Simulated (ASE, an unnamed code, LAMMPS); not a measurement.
# Structural relaxation of zinc-blende GaAs, an end member of the GaAs–GaP series (64 atoms), part 2 of 3

How does zinc-blende GaAs, an end member of the GaAs–GaP series (64 atoms) relax, and what do bonds, charges and levels look like afterwards?

unnamed code; Kohn-Sham DFT, PBE, PAW (set soft_2), plane waves.

The cell: 32 Ga and 32 As. Only the Γ point is sampled in the main run, in a cell whose shortest periodic width is 11 Å.

So far. Step 4 (Cell and atoms relaxed): The relaxation changed the energy by -47.4 meV/atom, and atoms moved by 0.14 Å r.m.s., 0.24 Å at most.

## (5) Structure statistics after relaxation

Bonds before and after, by the cutoffs listed below:

```csv
pair,bonds before,bonds after,mean before (Å),mean after (Å),spread before (Å),spread after (Å)
As-Ga,128,128,2.452,2.491,0.060,0.000
```

Density 5.04 g/cm³, 23.80 Å³ an atom.

g(r), total and by pair (bins of 0.1 Å):

```csv
r (Å),total,As-As,As-Ga,Ga-Ga
2.35,0.00,0.00,0.00,0.00
2.45,12.40,0.00,24.70,0.00
2.55,0.00,0.00,0.00,0.00
2.65,0.00,0.00,0.00,0.00
2.75,0.00,0.00,0.00,0.00
2.85,0.00,0.00,0.00,0.00
2.95,0.00,0.00,0.00,0.00
3.05,0.00,0.00,0.00,0.00
3.15,0.00,0.00,0.00,0.00
3.25,0.00,0.00,0.00,0.00
3.35,0.00,0.00,0.00,0.00
3.45,0.00,0.00,0.00,0.00
3.55,0.00,0.00,0.00,0.00
3.65,0.00,0.00,0.00,0.00
3.75,0.00,0.00,0.00,0.00
3.85,0.00,0.00,0.00,0.00
3.95,0.00,0.00,0.00,0.00
4.05,13.70,27.40,0.00,27.40
4.15,0.00,0.00,0.00,0.00
4.25,0.00,0.00,0.00,0.00
4.35,0.00,0.00,0.00,0.00
4.45,0.00,0.00,0.00,0.00
4.55,0.00,0.00,0.00,0.00
4.65,0.00,0.00,0.00,0.00
4.75,9.97,0.00,19.90,0.00
4.85,0.00,0.00,0.00,0.00
4.95,0.00,0.00,0.00,0.00
5.05,0.00,0.00,0.00,0.00
5.15,0.00,0.00,0.00,0.00
5.25,0.00,0.00,0.00,0.00
5.35,0.00,0.00,0.00,0.00
5.45,0.00,0.00,0.00,0.00
5.55,0.00,0.00,0.00,0.00
5.65,0.00,0.00,0.00,0.00
5.75,3.41,6.82,0.00,6.82
5.85,0.00,0.00,0.00,0.00
5.95,0.00,0.00,0.00,0.00
6.05,0.00,0.00,0.00,0.00
6.15,0.00,0.00,0.00,0.00
6.25,5.77,0.00,11.50,0.00
6.35,0.00,0.00,0.00,0.00
6.45,0.00,0.00,0.00,0.00
6.55,0.00,0.00,0.00,0.00
6.65,0.00,0.00,0.00,0.00
```

Bonds by pair of elements; cutoffs follow the first minimum of g(r), held within bounds set by covalent radii, and pairs that aren't listed don't count as bonded:

```csv
pair A-B,cutoff (Å),bonds,mean length (Å),spread (Å),shortest (Å),B about A,A about B
As-Ga,2.88,128,2.49,0,2.49,4,4
```

How many atoms have how many bonded neighbours:

```csv
element,mean,4
As,4,32
Ga,4,32
```

Bond angles (no mean is given where the spread exceeds 20°):

```csv
angle,count,mean (°),spread (°)
Ga-As-Ga,192,110,0
As-Ga-As,192,110,0
```

Rings of the network by King's shortest-path rule, up to 12 atoms, one path for each pair of neighbours; H, halogens, alkali and alkaline-earth atoms are left out, and the last column divides by all other atoms, bonded or not:

```csv
ring size (atoms),rings,per network atom
6,127,1.98
```

First main peaks of g(r), for some of the pairs, lie near 4.08 Å (As-As), 2.48 Å (As-Ga) and 4.08 Å (Ga-Ga). Counting bonds as in the table, all As atoms have 4 and all Ga atoms have 4 bonded neighbours. All rings counted have 6 atoms.

## (6) Single point at the relaxed geometry

One more single point at the end of the walk gives the fuller output and checks the residual forces.

input.yaml

```yaml
crystal:
  lattice:
    - [11.50645, 0.00013, -0.00029]
    - [0.00013, 11.50672, 7.0e-05]
    - [-0.00029, 7.0e-05, 11.50662]
  atoms:
    - { symbol: Ga, position: [0.99999, 0.0, 0.99999] }
    - { symbol: As, position: [0.12497, 0.12501, 0.125] }
    - { symbol: Ga, position: [0.99998, 0.25003, 0.24999] }
    - { symbol: As, position: [0.12501, 0.37501, 0.37498] }
    - { symbol: Ga, position: [0.24998, 1.0e-05, 0.25001] }
    - { symbol: As, position: [0.375, 0.12499, 0.37501] }
    - { symbol: Ga, position: [0.24999, 0.24998, 0.0] }
    - { symbol: As, position: [0.37501, 0.37497, 0.12499] }
    - { symbol: Ga, position: [2.0e-05, 1.0e-05, 0.49996] }
    - { symbol: As, position: [0.12501, 0.12503, 0.62497] }
    - { symbol: Ga, position: [2.0e-05, 0.25003, 0.75] }
    - { symbol: As, position: [0.12502, 0.37502, 0.875] }
    - { symbol: Ga, position: [0.25, 3.0e-05, 0.74997] }
    - { symbol: As, position: [0.375, 0.125, 0.875] }
    - { symbol: Ga, position: [0.25002, 0.25003, 0.5] }
    - { symbol: As, position: [0.37501, 0.37503, 0.62501] }
    - { symbol: Ga, position: [2.0e-05, 0.50004, 0.99997] }
    - { symbol: As, position: [0.12502, 0.62503, 0.12498] }
    - { symbol: Ga, position: [1.0, 0.74999, 0.24999] }
    - { symbol: As, position: [0.12501, 0.87497, 0.375] }
    - { symbol: Ga, position: [0.25001, 0.49999, 0.24997] }
    - { symbol: As, position: [0.37501, 0.62497, 0.37501] }
    - { symbol: Ga, position: [0.25, 0.75005, 0.99999] }
    - { symbol: As, position: [0.375, 0.87503, 0.12501] }
    - { symbol: Ga, position: [1.0e-05, 0.50001, 0.49997] }
    - { symbol: As, position: [0.12499, 0.62501, 0.62499] }
    - { symbol: Ga, position: [0.99999, 0.75004, 0.74998] }
    - { symbol: As, position: [0.125, 0.87503, 0.87497] }
    - { symbol: Ga, position: [0.25, 0.50003, 0.75] }
    - { symbol: As, position: [0.375, 0.62502, 0.87501] }
    - { symbol: Ga, position: [0.25002, 0.74998, 0.49999] }
    - { symbol: As, position: [0.375, 0.875, 0.625] }
    - { symbol: Ga, position: [0.50001, 1.0e-05, 0.99999] }
    - { symbol: As, position: [0.62502, 0.12501, 0.12498] }
    - { symbol: Ga, position: [0.5, 0.24996, 0.25] }
    - { symbol: As, position: [0.62501, 0.37497, 0.375] }
    - { symbol: Ga, position: [0.74999, 0.0, 0.24998] }
    - { symbol: As, position: [0.87499, 0.12501, 0.37498] }
    - { symbol: Ga, position: [0.75002, 0.25004, 1.0e-05] }
    - { symbol: As, position: [0.87501, 0.37506, 0.12499] }
    - { symbol: Ga, position: [0.50002, 1.0, 0.50001] }
    - { symbol: As, position: [0.625, 0.12501, 0.62502] }
    - { symbol: Ga, position: [0.50001, 0.25001, 0.75002] }
    - { symbol: As, position: [0.62502, 0.37503, 0.87499] }
    - { symbol: Ga, position: [0.75001, 2.0e-05, 0.75001] }
    - { symbol: As, position: [0.87501, 0.12504, 0.875] }
    - { symbol: Ga, position: [0.75002, 0.24999, 0.50002] }
    - { symbol: As, position: [0.87502, 0.37502, 0.62499] }
    - { symbol: Ga, position: [0.49998, 0.49999, 0.99999] }
    - { symbol: As, position: [0.62497, 0.625, 0.125] }
    - { symbol: Ga, position: [0.49997, 0.75, 0.25001] }
    - { symbol: As, position: [0.62499, 0.87501, 0.37498] }
    - { symbol: Ga, position: [0.74997, 0.50001, 0.25] }
    - { symbol: As, position: [0.87499, 0.62501, 0.37499] }
    - { symbol: Ga, position: [0.74999, 0.74999, 1.0e-05] }
    - { symbol: As, position: [0.875, 0.87499, 0.12499] }
    - { symbol: Ga, position: [0.50004, 0.49998, 0.49999] }
    - { symbol: As, position: [0.62502, 0.62503, 0.62498] }
    - { symbol: Ga, position: [0.50001, 0.75, 0.75] }
    - { symbol: As, position: [0.62501, 0.875, 0.875] }
    - { symbol: Ga, position: [0.75002, 0.50003, 0.74998] }
    - { symbol: As, position: [0.875, 0.62503, 0.87498] }
    - { symbol: Ga, position: [0.75001, 0.75004, 0.49999] }
    - { symbol: As, position: [0.87501, 0.87505, 0.62498] }
kpoints:
  mp_grid: { grid: [1, 1, 1] }
hamiltonian:
  xc: pbe
scf:
  occupations: { method: fermi_dirac, width: 0.025 }
output:
  forces: true
  stress: true
  populations: true
  dos:
    method: { smearing: { sigma: 0.08 } }
    de: 0.05
    projected: { site_lists: { As: [As], Ga: [Ga] } }
  eigenvalues: true
  write_density: true
  write_potential: true
  volumetric_format: npy
```

On the command line:

```
$ dft run input.yaml --threads 4 --pin off --max-ram 8192MiB --backend cpu --events-out ev --progress --plain --runs-dir out
```

Numbers of over 12 decimals in the logs are rounded to 6 here.

The program printed:

```text
[...]
Crystal: 64 atoms, lattice volume = 1523.494 Å³
Basis set: ecut = 420 eV, 29711 PW (Γ), exchange–correlation on 160×160×160 points (8 copies of the dense FFT grid, shifted against one another)
Bands: 538, of which v1, the nominal top of the filled ones, is band 448 counted from 1 (447 counted from 0)
Symmetry: 1 space group operations
[...]
k-points: 1
[...]
SCF iter   1: F=—  HF=-276469.318167 eV  |F-HF|=—  |Δ(HF+E_count)|=         —  Δρ=1.64e-3  dr2=1.86e-2  ethr=1.77e-3  ⟨swp⟩=5.0  Hψ=1771  notcnv=0  defer=36
[...]
SCF iter   7: F=-276469.287954 eV  HF=-276469.287954 eV  |F-HF|=1.05e-9  |Δ(HF+E_count)|=   1.22e-7  Δρ=3.52e-7  dr2=2.10e-9  ethr=1.12e-11  ⟨swp⟩=13.0  Hψ=4498  notcnv=0
SCF 1 converged in 7 iterations: F = -276469.287954 eV  dr2 = 2.10e-9
[...]
SCF converged after 7 iterations
Free energy (F): -276469.287954 eV
[...]
Internal energy: -276469.236507 eV  (E = F + TS)
E sigma→0 (E₀):  -276469.262230 eV
Entropy (-TS):   -0.051447 eV (-0.804 meV/atom)
Fermi energy:    7.612688 eV
[...]
--- Forces (eV/Å), atoms counted from 1 ---
  atom   1  Ga    -0.00004231     0.00027928    -0.00019819
  atom   2  As     0.00058031    -0.00047154     0.00043604
  atom   3  Ga     0.00023801    -0.00036296     0.00002915
  atom   4  As    -0.00015110     0.00007817    -0.00005925
  atom   5  Ga    -0.00002863    -0.00027911    -0.00030994
  atom   6  As    -0.00026615     0.00076743     0.00031007
  atom   7  Ga     0.00017097     0.00055508     0.00018219
  atom   8  As    -0.00052342     0.00051987     0.00021910
  atom   9  Ga     0.00002079     0.00059375     0.00067830
  atom  10  As    -0.00096134     0.00008712     0.00046744
  atom  11  Ga     0.00006187    -0.00077341    -0.00058359
  atom  12  As    -0.00014458    -0.00036732    -0.00007469
  atom  13  Ga     0.00027712    -0.00082716     0.00029502
  atom  14  As    -0.00010160     0.00054522    -0.00068256
[...]
atom  63  Ga     0.00033550    -0.00065665    -0.00029543
  atom  64  As    -0.00051850    -0.00023022     0.00017544
  max |Σ_I F_I| component: 4.45e-6 eV/Å
--- Stress (GPa, compression-positive) ---
        0.023563      -0.001084       0.002058
       -0.001084       0.022414      -0.000699
        0.002058      -0.000699       0.022840
  P = ⅓ Tr σ = 0.0229 GPa (0.229 kbar)
--- Band table (eV) ---
[...]
--- Löwdin populations: 64 sites ---
  site symbol       q [e]
     0     Ga     12.9185
     1     As     15.0427
     2     Ga     12.9185
[...]
63     As     15.0427
  spilling = 0.001384 (of n_electrons = 896.000000)
```

The job ended after 32 s (4 threads of Arm Neoverse V2, shared host; peak memory 2.3 GiB).

The run gave:

- free energy: -276469.2880 eV
- free energy per atom: -4319.8326 eV/atom
- SCF cycles: 7
- pressure: 0.02294 GPa
- r.m.s. force component: 0.0005 eV/Å
- longest force: 0.00181 eV/Å
- Fermi energy: 7.613 eV
- levels partly filled by over 2 per cent: 4
- spilling of the projection: 0.001384

Löwdin charges by element (they lack the spilled electrons, 0.019 e an atom on average):

```csv
element,coordination,atoms,mean charge (e),spread,least,most
As,all,32,-0.0427,0,-0.0427,-0.0427
Ga,all,32,0.0815,0,0.0815,0.0815
```

Density of states as counts of states in windows of 1 eV (from the Fermi level), total and the larger projections:

```csv
from (eV),to (eV),total,As p,Ga p,Ga s,As s
-10,-9,1.0,0.0,0.2,0.0,0.7
-9,-7,0.0,0.0,0.0,0.0,0.0
-7,-6,26.0,11.1,1.5,13.0,0.2
-6,-5,24.0,9.7,2.0,9.4,2.6
-5,-4,11.8,4.9,0.3,4.2,2.3
-4,-3,48.1,28.2,18.0,1.1,0.3
-3,-2,12.0,7.8,4.2,0.0,0.0
-2,-1,63.8,45.4,17.7,0.0,0.0
-1,0,5.4,4.4,0.7,0.2,0.1
0,1,10.8,1.8,2.2,4.0,2.6
1,2,22.5,5.3,8.4,4.8,1.7
2,3,27.5,7.4,9.5,6.2,2.8
3,4,16.0,3.2,8.2,1.2,1.7
4,5,40.0,14.3,15.0,4.5,0.0
```

Between -26 and -10 eV lie 383 more states.

The stored curve holds about 575 of the 896 electrons; the rest, give or take the few that broadening carries across the Fermi level, lie in deeper levels below its range.

The levels nearest the highest filled one (over half full), pooled over k-points and spins:

```csv
level less the highest filled one (eV),occupation
-1.07,2
-1.07,2
-1.07,2
-3.0e-4,1.90
-2.0e-4,1.90
0,1.90
0.116,0.305
0.840,0
0.840,0
0.840,0
0.840,0
1.54,0
```

Electrostatic potential energy in the ac plane at fractional y = 0.000, with atoms of Ga within 0.2 Å of it. With pseudopotentials it is smooth inside the atoms' cores, unlike the true potential.

Ten even steps from '0' (-15 eV) to '9' (11 eV), each cell a mean:
```
00379999999986100037999999998610
24789999999998532478999999999853
88999999999999888899999999999988
99999887678999999999988767899999
99999731015899999999973101589999
99998500002799999999850000279999
99998610003799999999861000379999
99999853247899999999985324789999
99999988889999999999998888999999
67899999999998876789999999999887
01589999999997300158999999999730
00279999999985000027999999998500
00379999999986100037999999998610
24789999999998532478999999999853
88999999999999888899999999999988
99999887678999999999988767899999
99999731015899999999973101589999
99998500002799999999850000279999
99998610003799999999861000379999
99999853247899999999985324789999
99999988889999999999998888999999
67899999999998876789999999999887
01589999999997300158999999999730
00279999999985000027999999998500
```
Columns run along a (11.5 Å; values clipped at the 3rd and 97th percentile), rows up along c (11.5 Å). Atoms in or near the plane, at fractional coordinates: Ga at (0.00, 0.00), Ga at (0.25, 0.25), Ga at (0.00, 0.50), Ga at (0.25, 0.75), Ga at (0.50, 0.00), Ga at (0.75, 0.25), Ga at (0.50, 0.50), Ga at (0.75, 0.75).

Valence density in the ac plane at fractional y = 0.000, with atoms of Ga within 0.2 Å of it. It is the smooth field of the valence electrons, not physical close to the nuclei.

Ten steps, logarithmic in the rise over the least value, from '_' (0 e/Å³) to '@' (31 e/Å³), each cell a mean:
```
%%++::____________________..--##%%++::____________________..--##
::....____________________....::::....____________________....::
________________________________________________________________
____________........________________________........____________
__________..::====--..____________________..::====--..__________
__________..==%%@@**::____________________..==%%@@**::__________
__________..--##%%++::____________________..--##%%++::__________
__________....::::....____________________....::::....__________
________________________________________________________________
....________________________........________________________....
++--..____________________..::==++--..____________________..::==
@@**::..__________________..==%%@@**::..__________________..==%%
%%++::____________________..--##%%++::____________________..--##
::....____________________....::::....____________________....::
________________________________________________________________
____________........________________________........____________
__________..::====--..____________________..::====--..__________
__________..==%%@@**::____________________..==%%@@**::__________
__________..--##%%++::____________________..--##%%++::__________
__________....::::....____________________....::::....__________
________________________________________________________________
....________________________........________________________....
++--..____________________..::==++--..____________________..::==
@@**::..__________________..==%%@@**::..__________________..==%%
```
Columns run along a (11.5 Å), rows up along c (11.5 Å). Atoms in or near the plane, at fractional coordinates: Ga at (0.00, 0.00), Ga at (0.25, 0.25), Ga at (0.00, 0.50), Ga at (0.25, 0.75), Ga at (0.50, 0.00), Ga at (0.75, 0.25), Ga at (0.50, 0.50), Ga at (0.75, 0.75).

Mean Löwdin charges: As -0.04, Ga +0.08 e. Charges this small depend on the projection, at times even in sign.

The surroundings of Ga35, picked at random, nearest first, numbered as they follow in the input and with coordinates relative to it.

```csv
atom,x,y,z,distance (Å),bonds,Löwdin charge (e)
Ga35,0.00,0.00,0.00,0.00,4,0.08
As6,-1.44,-1.44,1.44,2.49,4,-0.04
As34,1.44,-1.44,-1.44,2.49,4,-0.04
As8,-1.44,1.44,-1.44,2.49,4,-0.04
As36,1.44,1.44,1.44,2.49,4,-0.04
Ga37,2.88,-2.88,0.00,4.07,4,0.08
Ga33,0.00,-2.88,-2.88,4.07,4,0.08
Ga41,0.00,-2.88,2.88,4.07,4,0.08
```

The column of bonds counts only the pairs As-Ga within 2.88 Å; other neighbours, such as metal atoms beside each other in a compound, aren't counted, and periodic images can show an atom twice.

## (7) K-mesh 2×2×2

A denser mesh tests the sampling of the Brillouin zone.

input.yaml: that of step 6 with these lines changed.

```diff
@@ -8,3 +8,3 @@
 kpoints:
-  mp_grid: { grid: [1, 1, 1] }
+  mp_grid: { grid: [2, 2, 2] }
 hamiltonian:
@@ -22,4 +22 @@
   eigenvalues: true
-  write_density: true
-  write_potential: true
-  volumetric_format: npy
```

The program printed:

```text
[...]
Crystal: 64 atoms, lattice volume = 1523.494 Å³
Basis set: ecut = 420 eV, 29711 PW (Γ), exchange–correlation on 160×160×160 points (8 copies of the dense FFT grid, shifted against one another)
Bands: 538, of which v1, the nominal top of the filled ones, is band 448 counted from 1 (447 counted from 0)
Symmetry: 1 space group operations
[...]
k-points: 8
[...]
SCF iter   1: F=—  HF=-276475.367634 eV  |F-HF|=—  |Δ(HF+E_count)|=         —  Δρ=1.77e-3  dr2=8.57e-2  ethr=1.77e-3  ⟨swp⟩=5.9  Hψ=14295  notcnv=0  defer=43
[...]
SCF iter   7: F=—  HF=-276475.323312 eV  |F-HF|=—  |Δ(HF+E_count)|=   1.75e-5  Δρ=3.99e-6  dr2=1.34e-7  ethr=7.66e-10  ⟨swp⟩=2.0  Hψ=5974  notcnv=0  defer=635
SCF iter   8: F=-276475.323312 eV  HF=-276475.323312 eV  |F-HF|=5.20e-8  |Δ(HF+E_count)|=   2.05e-7  Δρ=1.11e-6  dr2=2.48e-8  ethr=1.12e-11  ⟨swp⟩=9.6  Hψ=16692  notcnv=0
SCF 1 converged in 8 iterations: F = -276475.323312 eV  dr2 = 2.48e-8
[...]
SCF converged after 8 iterations
Free energy (F): -276475.323312 eV
[...]
Internal energy: -276475.317908 eV  (E = F + TS)
E sigma→0 (E₀):  -276475.320610 eV
Entropy (-TS):   -0.005404 eV (-0.084 meV/atom)
Fermi energy:    7.570779 eV
[...]
Σ components = -276475.323312   (vs F -276475.323312, Δ=0.00e0)
--- Forces (eV/Å), atoms counted from 1 ---
  atom   1  Ga    -0.00005502     0.00028090    -0.00021763
  atom   2  As     0.00072311    -0.00049915     0.00041794
  atom   3  Ga     0.00021008    -0.00029245     0.00003121
  atom   4  As    -0.00016531    -0.00004916     0.00007389
[...]
atom  64  As    -0.00057610    -0.00042014     0.00018560
  max |Σ_I F_I| component: 5.00e-7 eV/Å
--- Stress (GPa, compression-positive) ---
       -0.280435      -0.001360       0.002687
       -0.001360      -0.281766      -0.000844
        0.002687      -0.000844      -0.281273
  P = ⅓ Tr σ = -0.2812 GPa (-2.812 kbar)
--- Band table (eV; the first three rows and the last of 8) ---
[...]
--- Löwdin populations: 64 sites ---
  site symbol       q [e]
     0     Ga     12.9419
     1     As     15.0182
     2     Ga     12.9419
[...]
63     As     15.0182
  spilling = 0.001427 (of n_electrons = 896.000000)
```

The job ended after 5.8 min (4 threads; peak memory 6.1 GiB).

The program notes that it cut back its work space to fit the memory limit.

Geometry and reference: those of the single point at the relaxed geometry.

Forces differ from those of the single point at the relaxed geometry by 0.06 meV/Å r.m.s.; the energy by -94 meV/atom and the pressure by -0.30 GPa. It took 5.8 min and 8 cycles; the reference's time can't be set against it, since the two runs asked for unlike analyses.

[end of part 2 of 3]

[Logs are printed without paths, hosts, clocks, repeated set-up lines and the standing remarks that a program may print on its own settings, such as how far it seeks lower states.]

[Hosts, paths, dates, database ids (printed as entryN), source tags and the programs' standing remarks are cut or masked in the printed files.]
